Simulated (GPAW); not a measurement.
Consider InP (zinc-blende (GaP)1-x(InP)x, x = 1, F-43m).

```cif
data_structure
_symmetry_space_group_name_H-M 'P 1'
_symmetry_Int_Tables_number 1
_cell_length_a 8.3000
_cell_length_b 8.3000
_cell_length_c 8.3000
_cell_angle_alpha 60.000
_cell_angle_beta 60.000
_cell_angle_gamma 60.000
_cell_volume 404.32
loop_
_atom_site_label
_atom_site_type_symbol
_atom_site_fract_x
_atom_site_fract_y
_atom_site_fract_z
_atom_site_occupancy
In1 In 0.00000 0.00000 0.00000 1
P2 P 0.12500 0.12500 0.12500 1
In3 In 0.00000 0.00000 0.50000 1
P4 P 0.12500 0.12500 0.62500 1
In5 In 0.00000 0.50000 0.00000 1
P6 P 0.12500 0.62500 0.12500 1
In7 In 0.00000 0.50000 0.50000 1
P8 P 0.12500 0.62500 0.62500 1
In9 In 0.50000 0.00000 0.00000 1
P10 P 0.62500 0.12500 0.12500 1
In11 In 0.50000 0.00000 0.50000 1
P12 P 0.62500 0.12500 0.62500 1
In13 In 0.50000 0.50000 0.00000 1
P14 P 0.62500 0.62500 0.12500 1
In15 In 0.50000 0.50000 0.50000 1
P16 P 0.62500 0.62500 0.62500 1
```

Absorber: atom 2, with 4 In at 2.54 Å (tetrahedral). Method: GPAW, LDA, excited-electron core hole (neutral cell), 16-atom cell with 8.3 Å between holes, 4×4×4 k points, dipole transitions, Gaussian full width 0.9 eV up to 4 eV, rising linearly to 3.5 eV at 25 eV.

**Question.** What does the P K edge look like?

Main maxima up to 24 eV above the zero (height): 2.5 eV (1.77), 4.0 eV (2.18), 6.4 eV (1.58) and 13.2 eV (1.09). A K edge sees empty p states on the absorber. The total-energy difference is 2146.89 eV. One term is added: -15.84 eV, since the hole is spin-paired here and a spin-polarised one costs that much less in the free atom (computed apart). The photon energy is then 2131.05 eV. The functional leaves an error in such absolute values: in the free atom LDA prices this hole 8.5 eV below PBE (computed apart), and PBE is itself good to a few eV.

The P K spectrum (energy from the bottom of the conduction band, which holds the excited electron; intensity scaled to a mean of 1 over the first 20 eV):

| E (eV) | intensity |
| --- | --- |
| -2.0 | 0.00 |
| -1.5 | 0.00 |
| -1.0 | 0.00 |
| -0.5 | 0.00 |
| 0.0 | 0.01 |
| 0.5 | 0.14 |
| 1.0 | 0.59 |
| 1.5 | 1.38 |
| 2.0 | 1.76 |
| 2.5 | 1.77 |
| 3.0 | 1.56 |
| 3.5 | 1.64 |
| 4.0 | 2.18 |
| 4.5 | 1.60 |
| 5.0 | 1.29 |
| 5.5 | 1.23 |
| 6.0 | 1.45 |
| 6.5 | 1.56 |
| 7.0 | 1.26 |
| 7.5 | 1.10 |
| 8.0 | 1.12 |
| 8.5 | 1.02 |
| 9.0 | 0.77 |
| 9.5 | 0.57 |
| 10.0 | 0.51 |
| 10.5 | 0.55 |
| 11.0 | 0.65 |
| 11.5 | 0.79 |
| 12.0 | 0.93 |
| 12.5 | 1.04 |
| 13.0 | 1.09 |
| 13.5 | 1.09 |
| 14.0 | 1.04 |
| 14.5 | 0.98 |
| 15.0 | 0.90 |
| 15.5 | 0.81 |
| 16.0 | 0.74 |
| 16.5 | 0.67 |
| 17.0 | 0.61 |
| 17.5 | 0.58 |
| 18.0 | 0.58 |
| 18.5 | 0.61 |
| 19.0 | 0.66 |
| 19.5 | 0.70 |
| 20.0 | 0.73 |
| 20.5 | 0.74 |
| 21.0 | 0.75 |
| 21.5 | 0.77 |
| 22.0 | 0.82 |
| 22.5 | 0.89 |
| 23.0 | 0.97 |
| 23.5 | 1.05 |
| 24.0 | 1.11 |
| 24.5 | 1.12 |
| 25.0 | 1.11 |
| 25.5 | 1.06 |
| 26.0 | 1.00 |
| 26.5 | 0.94 |
| 27.0 | 0.89 |
| 27.5 | 0.87 |
| 28.0 | 0.88 |
| 28.5 | 0.92 |

The mesh is coarse (0.23 Å⁻¹ between points), so small maxima may be mesh ripples. Lifetime broadening is put in by hand, and intensities beyond about 20 eV depend on it and on the partial waves.

Run times and hardware (GPAW, LDA, InP, 16 atoms, cutoff 400 eV), all on 4 MPI ranks of Intel Xeon Platinum 8581C at 2.30GHz (Emerald Rapids), shared host:

| run | k-mesh | spectrum's k-mesh | empty bands | core hole | wall time |
| --- | --- | --- | --- | --- | --- |
| SCF | 4×4×4 | – | – | – | 44 s |
| core-level spectrum | 3×3×3 | 4×4×4 | 206 | XCH | 2.5 min |

[Banner, clock and machine lines of the logs are left out without a mark of their own.]

[Logs are printed without paths, hosts, clocks, repeated set-up lines and the standing remarks that a program may print on its own settings, such as how far it seeks lower states.]

[Hosts, paths, dates, database ids (printed as entryN), source tags and the programs' standing remarks are cut or masked in the printed files.]

[Lists of maxima count a maximum above −3 eV only where it reaches 4 % of the highest in the window and stands out from its surroundings by 2 % of it (1.5 % where it reaches 55 %); shoulders and weaker maxima are passed over, and of the rest the first, up to two pre-edge ones and the few strongest are named.]
